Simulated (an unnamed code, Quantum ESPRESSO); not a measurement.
## HfO2 (Fm-3m): from the cell to the phonon bands

Aim: the phonon dispersion of HfO2 (Fm-3m), checked by a second program.

Method: DFT LDA, scalar-relativistic, plane waves, JTH PAW pseudopotentials, in Quantum ESPRESSO 7.5.

## 1. The starting structure

The structure is cubic, space group Fm-3m (No. 225). Conventional cell: a = 5.115 Å, b = 5.115 Å, c = 5.115 Å, α = 90.00°, β = 90.00°, γ = 90.00°. Hf has 8 O at 2.21 Å nearest. Nearest to O lie 4 Hf at 2.21 Å. Farther neighbours and most contacts between anions are not listed.

As a file:

```cif
data_structure
_symmetry_space_group_name_H-M 'P 1'
_symmetry_Int_Tables_number 1
_cell_length_a 3.6169
_cell_length_b 3.6169
_cell_length_c 3.6169
_cell_angle_alpha 60.000
_cell_angle_beta 60.000
_cell_angle_gamma 60.000
_cell_volume 33.46
loop_
_atom_site_label
_atom_site_type_symbol
_atom_site_fract_x
_atom_site_fract_y
_atom_site_fract_z
_atom_site_occupancy
Hf1 Hf 0.00000 0.00000 0.00000 1
O2 O 0.75000 0.75000 0.75000 1
O3 O 0.25000 0.25000 0.25000 1
```

## 2. A probe with smearing

A cheap run with smearing and empty bands tells whether the crystal has a gap, which decides between fixed occupations and smearing later on.

Contents of probe.in:

```
 &control
    calculation='scf',
    prefix='x',
    outdir='./tmp',
    pseudo_dir='./pseudo',
    tprnfor=.true.,
    tstress=.true.,
    verbosity='high',
 /
 &system
    ibrav=2,
    celldm(1)=9.66594913,
    nat=3,
    ntyp=2,
    ecutwfc=50.0,
    ecutrho=250.0,
    occupations='smearing',
    smearing='gaussian',
    degauss=0.01,
 /
 &electrons
    conv_thr=1.0d-07,
    mixing_beta=0.7,
    electron_maxstep=100,
 /
ATOMIC_SPECIES
 Hf    178.4900  Hf.upf
 O      15.9990  O.upf
ATOMIC_POSITIONS crystal
 Hf     0.000000000   0.000000000   0.000000000
 O      0.750000000   0.750000000   0.750000000
 O      0.250000000   0.250000000   0.250000000
K_POINTS automatic
 6 6 6 0 0 0
```

Launch:

```bash
OMP_NUM_THREADS=1 mpirun -n 4 pw.x -nk 4 -in probe.in > probe.out
```

Log:

```text
[banners, grids, parts of the stress and lines that vanish by symmetry left out]
Program PWSCF v.7.5
     file Hf.upf: wavefunction(s)  5S 5P 6P 5D 0D renormalized
     file O.upf: wavefunction(s)  0S 2P 0P renormalized
[...]
kinetic-energy cutoff     =      50.0000  Ry
     charge density cutoff     =     250.0000  Ry
     scf convergence threshold =      1.0E-07
[...]
Exchange-correlation= SLA PW NOGX NOGC
                           (   1   4   0   0   0   0   0)
[...]
48 Sym. Ops., with inversion, found
[...]
(     0          1          0      )
                  (     0          0          1      )
[...]
(  0.0000000  1.0000000  0.0000000 )
                  (  0.0000000  0.0000000  1.0000000 )
[...]
(     1          0         -1      )
                  (     0          0         -1      )
[...]
(     0          1         -1      )
                  (     0          1          0      )
[...]
( -1.0000000  0.0000000  0.0000000 )
                  (  0.0000000  1.0000000  0.0000000 )
[...]
number of k points=    16  Gaussian smearing, width (Ry)=  0.0100
[...]
End of self-consistent calculation
[...]
the Fermi energy is    14.0288 ev
!    total energy              =    -760.19003985 Ry
[...]
convergence has been achieved in   8 iterations
[...]
atom    1 type  1   force =     0.00000000    0.00000000    0.00000000
     atom    2 type  2   force =     0.00000000    0.00000000   -0.00000000
     atom    3 type  2   force =     0.00000000    0.00000000    0.00000000
[...]
Total force =     0.000000     Total SCF correction =     0.000000
[...]
total   stress  (Ry/bohr**3)                   (kbar)     P=     -199.74
[...]
XML data file, charge density, pseudopotentials, collected wavefunctions

   JOB DONE.
```

The job ended after 2.5 s (4 MPI ranks of Arm Neoverse V2, shared host; 8.5 s of CPU time).

This step gave:

```
volume per atom   : 11.15 Å³
pressure          : -19.97 GPa
gap on the k-mesh : 3.523 eV
```

A gap of 3.5 eV opens on this mesh, so the crystal is taken as an insulator; the start stands at -20 GPa.

## 3. Relaxation

The relaxation runs at a cutoff a fifth above that of the response, since stress converges more slowly with the basis than frequencies do. Forces and stress are brought to rest with tight thresholds.

Contents of relax.in:

```
 &control
    calculation='vc-relax',
    prefix='x',
    outdir='./tmp',
    pseudo_dir='./pseudo',
    tprnfor=.true.,
    tstress=.true.,
    forc_conv_thr=2.0d-05,
    etot_conv_thr=1.0d-07,
    nstep=40,
 /
 &system
    ibrav=2,
    celldm(1)=9.66594913,
    nat=3,
    ntyp=2,
    ecutwfc=60,
    ecutrho=300.0,
    occupations='fixed',
    nbnd=14,
 /
 &electrons
    conv_thr=1.0d-11,
    mixing_beta=0.7,
    electron_maxstep=100,
 /
 &ions
 /
 &cell
    press_conv_thr=0.2,
 /
ATOMIC_SPECIES
 Hf    178.4900  Hf.upf
 O      15.9990  O.upf
ATOMIC_POSITIONS crystal
 Hf     0.000000000   0.000000000   0.000000000
 O      0.750000000   0.750000000   0.750000000
 O      0.250000000   0.250000000   0.250000000
K_POINTS automatic
 6 6 6 0 0 0
```

Launch:

```bash
OMP_NUM_THREADS=1 mpirun -n 4 pw.x -nk 4 -in relax.in > relax.out
```

Log:

```text
[banners, grids, parts of the stress and lines that vanish by symmetry left out]
[banner, memory and clock lines left out]
Program PWSCF v.7.5

[...]
kinetic-energy cutoff     =      60.0000  Ry
     charge density cutoff     =     300.0000  Ry
     scf convergence threshold =      1.0E-11
[...]
energy convergence thresh.=      1.0E-07
     force convergence thresh. =      2.0E-05
     press convergence thresh. =      2.0E-01
     Exchange-correlation= SLA PW NOGX NOGC
                           (   1   4   0   0   0   0   0)
[...]
48 Sym. Ops., with inversion, found
[...]
number of k points=    16
[...]
End of self-consistent calculation
[...]
highest occupied, lowest unoccupied level (ev):    11.8639   15.3856
!    total energy              =    -760.19261490 Ry
[...]
convergence has been achieved in  23 iterations
[...]
atom    1 type  1   force =    -0.00000000   -0.00000000   -0.00000000
     atom    2 type  2   force =    -0.00000000   -0.00000000    0.00000000
     atom    3 type  2   force =     0.00000000    0.00000000    0.00000000
     Total force =     0.000000     Total SCF correction =     0.000000
[...]
total   stress  (Ry/bohr**3)                   (kbar)     P=     -199.13
[...]
number of bfgs steps    =   0
[...]
CELL_PARAMETERS (alat=  9.66594913)
[...]
ATOMIC_POSITIONS (crystal)
Hf               0.0000000000       -0.0000000000        0.0000000000
O                0.7500000000        0.7500000000        0.7500000000
O                0.2500000000        0.2500000000        0.2500000000
[...]
New effective cutoffs (rho, wfc):  320.48   64.23
[...]
End of self-consistent calculation
[...]
highest occupied, lowest unoccupied level (ev):    13.6659   17.4514
!    total energy              =    -760.20431139 Ry
[...]
convergence has been achieved in  12 iterations
[...]
atom    1 type  1   force =     0.00000000    0.00000000    0.00000000
     atom    2 type  2   force =     0.00000000   -0.00000000    0.00000000
     atom    3 type  2   force =     0.00000000    0.00000000   -0.00000000
     Total force =     0.000000     Total SCF correction =     0.000000
[...]
total   stress  (Ry/bohr**3)                   (kbar)     P=       68.65
[...]
number of bfgs steps    =   1
[...]
CELL_PARAMETERS (alat=  9.66594913)
[...]
ATOMIC_POSITIONS (crystal)
Hf               0.0000000000        0.0000000000       -0.0000000000
[...]
New effective cutoffs (rho, wfc):  315.09   63.15
[...]
End of self-consistent calculation
[...]
highest occupied, lowest unoccupied level (ev):    13.2054   16.9262
!    total energy              =    -760.20534613 Ry
[...]
convergence has been achieved in  13 iterations
[...]
atom    1 type  1   force =     0.00000000    0.00000000   -0.00000000
     atom    2 type  2   force =     0.00000000    0.00000000   -0.00000000
     atom    3 type  2   force =     0.00000000   -0.00000000    0.00000000
     Total force =     0.000000     Total SCF correction =     0.000000
[...]
total   stress  (Ry/bohr**3)                   (kbar)     P=       -8.99
[...]
number of bfgs steps    =   2
[...]
CELL_PARAMETERS (alat=  9.66594913)
[...]
ATOMIC_POSITIONS (crystal)
[...]
New effective cutoffs (rho, wfc):  315.71   63.27
[...]
End of self-consistent calculation
[...]
highest occupied, lowest unoccupied level (ev):    13.2588   16.9872
!    total energy              =    -760.20536590 Ry
[...]
convergence has been achieved in  11 iterations
[...]
atom    1 type  1   force =    -0.00000000   -0.00000000    0.00000000
     atom    2 type  2   force =    -0.00000000   -0.00000000   -0.00000000
     atom    3 type  2   force =     0.00000000    0.00000000   -0.00000000
     Total force =     0.000000     Total SCF correction =     0.000000
[...]
total   stress  (Ry/bohr**3)                   (kbar)     P=       -0.32
[...]
number of bfgs steps    =   3
[...]
CELL_PARAMETERS (alat=  9.66594913)
[...]
ATOMIC_POSITIONS (crystal)
[...]
New effective cutoffs (rho, wfc):  315.74   63.28
[...]
End of self-consistent calculation
[...]
highest occupied, lowest unoccupied level (ev):    13.2607   16.9894
!    total energy              =    -760.20536592 Ry
[...]
convergence has been achieved in   8 iterations
[...]
atom    1 type  1   force =    -0.00000000   -0.00000000    0.00000000
     atom    2 type  2   force =     0.00000000   -0.00000000    0.00000000
     atom    3 type  2   force =    -0.00000000    0.00000000   -0.00000000
     Total force =     0.000000     Total SCF correction =     0.000000
[...]
total   stress  (Ry/bohr**3)                   (kbar)     P=        0.00
[...]
bfgs converged in   5 scf cycles and   4 bfgs steps
[...]
End of BFGS Geometry Optimization
     Final enthalpy           =    -760.2053659234 Ry
     File ./tmp/x.bfgs deleted, as requested
[...]
CELL_PARAMETERS (alat=  9.66594913)
[...]
ATOMIC_POSITIONS (crystal)
[...]
O                0.7500000000        0.7500000000        0.7500000000
O                0.2500000000        0.2500000000        0.2500000000
[...]
Final scf calculation at the relaxed structure.
[...]
kinetic-energy cutoff     =      60.0000  Ry
     charge density cutoff     =     300.0000  Ry
     scf convergence threshold =      1.0E-13
[...]
press convergence thresh. =      2.0E-01
     Exchange-correlation= SLA PW NOGX NOGC
                           (   1   4   0   0   0   0   0)
[...]
48 Sym. Ops., with inversion, found
[...]
number of k points=    16
[...]
End of self-consistent calculation
[...]
highest occupied, lowest unoccupied level (ev):    13.2604   16.9895
!    total energy              =    -760.20471163 Ry
[...]
convergence has been achieved in  23 iterations
[...]
atom    1 type  1   force =     0.00000000    0.00000000   -0.00000000
     atom    2 type  2   force =    -0.00000000    0.00000000   -0.00000000
     atom    3 type  2   force =     0.00000000    0.00000000   -0.00000000
     Total force =     0.000000     Total SCF correction =     0.000000
[...]
total   stress  (Ry/bohr**3)                   (kbar)     P=       -1.13
[...]
XML data file, charge density, pseudopotentials, collected wavefunctions
```

The job ended after 20 s (4 MPI ranks; 80 s of CPU time).

The steps of the relaxation:

```csv
step,energy less that of the first step (eV),largest force (eV/Å),pressure (GPa),volume (Å³)
1,0.0000,0.0000,-19.91,33.46
2,-0.1591,0.0000,6.87,30.17
3,-0.1732,0.0000,-0.90,30.95
4,-0.1735,0.0000,-0.03,30.86
5,-0.1735,0.0000,0.00,30.86
6,-0.1646,0.0000,-0.11,30.86
```

```csv
"conventional cell, symmetrised",before,after,change
a (Å),5.115,4.979,-2.7 %
b (Å),5.115,4.979,-2.7 %
c (Å),5.115,4.979,-2.7 %
volume (Å³/atom),11.15,10.29,-7.8 %
```

The relaxed structure:

```
Hf O
1.0
    -2.48945    0.00000    2.48945
     0.00000    2.48945    2.48945
    -2.48945    2.48945    0.00000
Hf O
1 2
Direct
  0.00000 0.00000 0.00000
  0.75000 0.75000 0.75000
  0.25000 0.25000 0.25000
```

The last row of the table of steps is pw.x's closing run on a basis chosen anew for the final cell, so its energy can jump.

Read from the output:

```yaml
volume_per_atom: 10.29 Å³
pressure: -0.1130 GPa
gap_on_the_k_mesh: 3.729 eV
```

The volume changes by -7.8 % from the cell with which this run began.

## 4. Relaxation

A variable-cell run keeps the plane waves of its start, so its end shows a stress on a fresh basis; a second run from that cell removes it.

relax.in, as its differences from that of step 3:

```diff
@@ -13,3 +13,3 @@
     ibrav=2,
-    celldm(1)=9.66594913,
+    celldm(1)=9.4087707,
     nat=3,
```

Log:

```text
[banners, grids, parts of the stress and lines that vanish by symmetry left out]
[banner, memory and clock lines left out]
Program PWSCF v.7.5

[...]
kinetic-energy cutoff     =      60.0000  Ry
     charge density cutoff     =     300.0000  Ry
     scf convergence threshold =      1.0E-11
[...]
energy convergence thresh.=      1.0E-07
     force convergence thresh. =      2.0E-05
     press convergence thresh. =      2.0E-01
     Exchange-correlation= SLA PW NOGX NOGC
                           (   1   4   0   0   0   0   0)
[...]
48 Sym. Ops., with inversion, found
[...]
number of k points=    16
[...]
End of self-consistent calculation
[...]
highest occupied, lowest unoccupied level (ev):    13.2604   16.9895
!    total energy              =    -760.20471163 Ry
[...]
convergence has been achieved in  20 iterations
[...]
atom    1 type  1   force =     0.00000000   -0.00000000    0.00000000
     atom    2 type  2   force =     0.00000000   -0.00000000    0.00000000
     atom    3 type  2   force =    -0.00000000    0.00000000    0.00000000
     Total force =     0.000000     Total SCF correction =     0.000000
[...]
total   stress  (Ry/bohr**3)                   (kbar)     P=       -1.14
[...]
number of bfgs steps    =   0
[...]
CELL_PARAMETERS (alat=  9.40877070)
[...]
ATOMIC_POSITIONS (crystal)
Hf               0.0000000000        0.0000000000       -0.0000000000
O                0.7500000000        0.7500000000        0.7500000000
O                0.2500000000        0.2500000000        0.2500000000
[...]
New effective cutoffs (rho, wfc):  299.80   60.02
[...]
End of self-consistent calculation
[...]
highest occupied, lowest unoccupied level (ev):    13.2708   17.0014
!    total energy              =    -760.20471187 Ry
[...]
convergence has been achieved in   8 iterations
[...]
atom    1 type  1   force =    -0.00000000   -0.00000000   -0.00000000
     atom    2 type  2   force =     0.00000000    0.00000000    0.00000000
     atom    3 type  2   force =     0.00000000   -0.00000000   -0.00000000
     Total force =     0.000000     Total SCF correction =     0.000000
[...]
total   stress  (Ry/bohr**3)                   (kbar)     P=        0.57
[...]
number of bfgs steps    =   1
[...]
CELL_PARAMETERS (alat=  9.40877070)
[...]
ATOMIC_POSITIONS (crystal)
Hf               0.0000000000       -0.0000000000        0.0000000000
[...]
New effective cutoffs (rho, wfc):  299.76   60.01
[...]
End of self-consistent calculation
[...]
highest occupied, lowest unoccupied level (ev):    13.2674   16.9975
!    total energy              =    -760.20471195 Ry
[...]
convergence has been achieved in   8 iterations
[...]
atom    1 type  1   force =     0.00000000    0.00000000    0.00000000
     atom    2 type  2   force =    -0.00000000   -0.00000000    0.00000000
     atom    3 type  2   force =    -0.00000000   -0.00000000   -0.00000000
     Total force =     0.000000     Total SCF correction =     0.000000
[...]
total   stress  (Ry/bohr**3)                   (kbar)     P=        0.00
[...]
bfgs converged in   3 scf cycles and   2 bfgs steps
[...]
End of BFGS Geometry Optimization
     Final enthalpy           =    -760.2047119458 Ry
     File ./tmp/x.bfgs deleted, as requested
[...]
CELL_PARAMETERS (alat=  9.40877070)
[...]
ATOMIC_POSITIONS (crystal)
[...]
O                0.7500000000        0.7500000000        0.7500000000
O                0.2500000000        0.2500000000        0.2500000000
[...]
Final scf calculation at the relaxed structure.
[...]
kinetic-energy cutoff     =      60.0000  Ry
     charge density cutoff     =     300.0000  Ry
     scf convergence threshold =      1.0E-13
[...]
press convergence thresh. =      2.0E-01
     Exchange-correlation= SLA PW NOGX NOGC
                           (   1   4   0   0   0   0   0)
[...]
48 Sym. Ops., with inversion, found
[...]
number of k points=    16
[...]
End of self-consistent calculation
[...]
highest occupied, lowest unoccupied level (ev):    13.2674   16.9975
!    total energy              =    -760.20470717 Ry
[...]
convergence has been achieved in  16 iterations
[...]
atom    1 type  1   force =    -0.00000000   -0.00000000   -0.00000000
     atom    2 type  2   force =     0.00000000   -0.00000000    0.00000000
     atom    3 type  2   force =     0.00000000    0.00000000   -0.00000000
     Total force =     0.000000     Total SCF correction =     0.000000
[...]
total   stress  (Ry/bohr**3)                   (kbar)     P=        0.00
[...]
XML data file, charge density, pseudopotentials, collected wavefunctions
```

It took 13 s on 4 MPI ranks; 50 s of CPU time.

Little changed from the start: no atom moved by 0.005 Å and no cell edge by 0.1 %.

The last row of the table of steps is pw.x's closing run on a basis chosen anew for the final cell, so its energy can jump.

Numbers from this step:

```
volume per atom   : 10.28 Å³
pressure          : 0 GPa
gap on the k-mesh : 3.730 eV
```

## 5. Ground state

The response is built on this ground state, so it is converged far tighter than an energy would need. With a gap, occupations are fixed, which also allows the response to an electric field.

Contents of scf.in:

```
 &control
    calculation='scf',
    prefix='x',
    outdir='./tmp',
    pseudo_dir='./pseudo',
    tprnfor=.true.,
    tstress=.true.,
 /
 &system
    ibrav=2,
    celldm(1)=9.40755102,
    nat=3,
    ntyp=2,
    ecutwfc=50.0,
    ecutrho=250.0,
    occupations='fixed',
    nbnd=14,
 /
 &electrons
    conv_thr=1.0d-12,
    mixing_beta=0.7,
    electron_maxstep=100,
 /
ATOMIC_SPECIES
 Hf    178.4900  Hf.upf
 O      15.9990  O.upf
ATOMIC_POSITIONS crystal
 Hf     0.000000000   0.000000000   0.000000000
 O      0.750000000   0.750000000   0.750000000
 O      0.250000000   0.250000000   0.250000000
K_POINTS automatic
 8 8 8 0 0 0
```

Launch:

```bash
OMP_NUM_THREADS=1 mpirun -n 4 pw.x -nk 4 -in scf.in > scf.out
```

Log:

```text
[banners, grids, parts of the stress and lines that vanish by symmetry left out]
[banner, memory and clock lines left out]
Program PWSCF v.7.5

[...]
kinetic-energy cutoff     =      50.0000  Ry
     charge density cutoff     =     250.0000  Ry
     scf convergence threshold =      1.0E-12
[...]
Exchange-correlation= SLA PW NOGX NOGC
                           (   1   4   0   0   0   0   0)
[...]
48 Sym. Ops., with inversion, found
[...]
number of k points=    29
[...]
End of self-consistent calculation
[...]
highest occupied, lowest unoccupied level (ev):    13.2690   16.9984
!    total energy              =    -760.20207545 Ry
[...]
convergence has been achieved in  19 iterations
[...]
atom    1 type  1   force =    -0.00000000   -0.00000000   -0.00000000
     atom    2 type  2   force =     0.00000000    0.00000000    0.00000000
     atom    3 type  2   force =     0.00000000    0.00000000    0.00000000
     Total force =     0.000000     Total SCF correction =     0.000000
[...]
total   stress  (Ry/bohr**3)                   (kbar)     P=        0.30
[...]
XML data file, charge density, pseudopotentials, collected wavefunctions
```

Run time: 5.5 s. Hardware: 4 MPI ranks; 22 s of CPU time.

Numbers from this step:

```yaml
pressure: 0.03 GPa
gap_on_the_k_mesh: 3.729 eV
```

The cell stands at 0.03 GPa, close enough for phonons.

[end of part 1 of 4]

[Host names and launcher messages were left out of these logs when they were recorded.]

[Logs are printed without paths, hosts, clocks, repeated set-up lines and the standing remarks that a program may print on its own settings, such as how far it seeks lower states.]

[Hosts, paths, dates, database ids (printed as entryN), source tags and the programs' standing remarks are cut or masked in the printed files.]
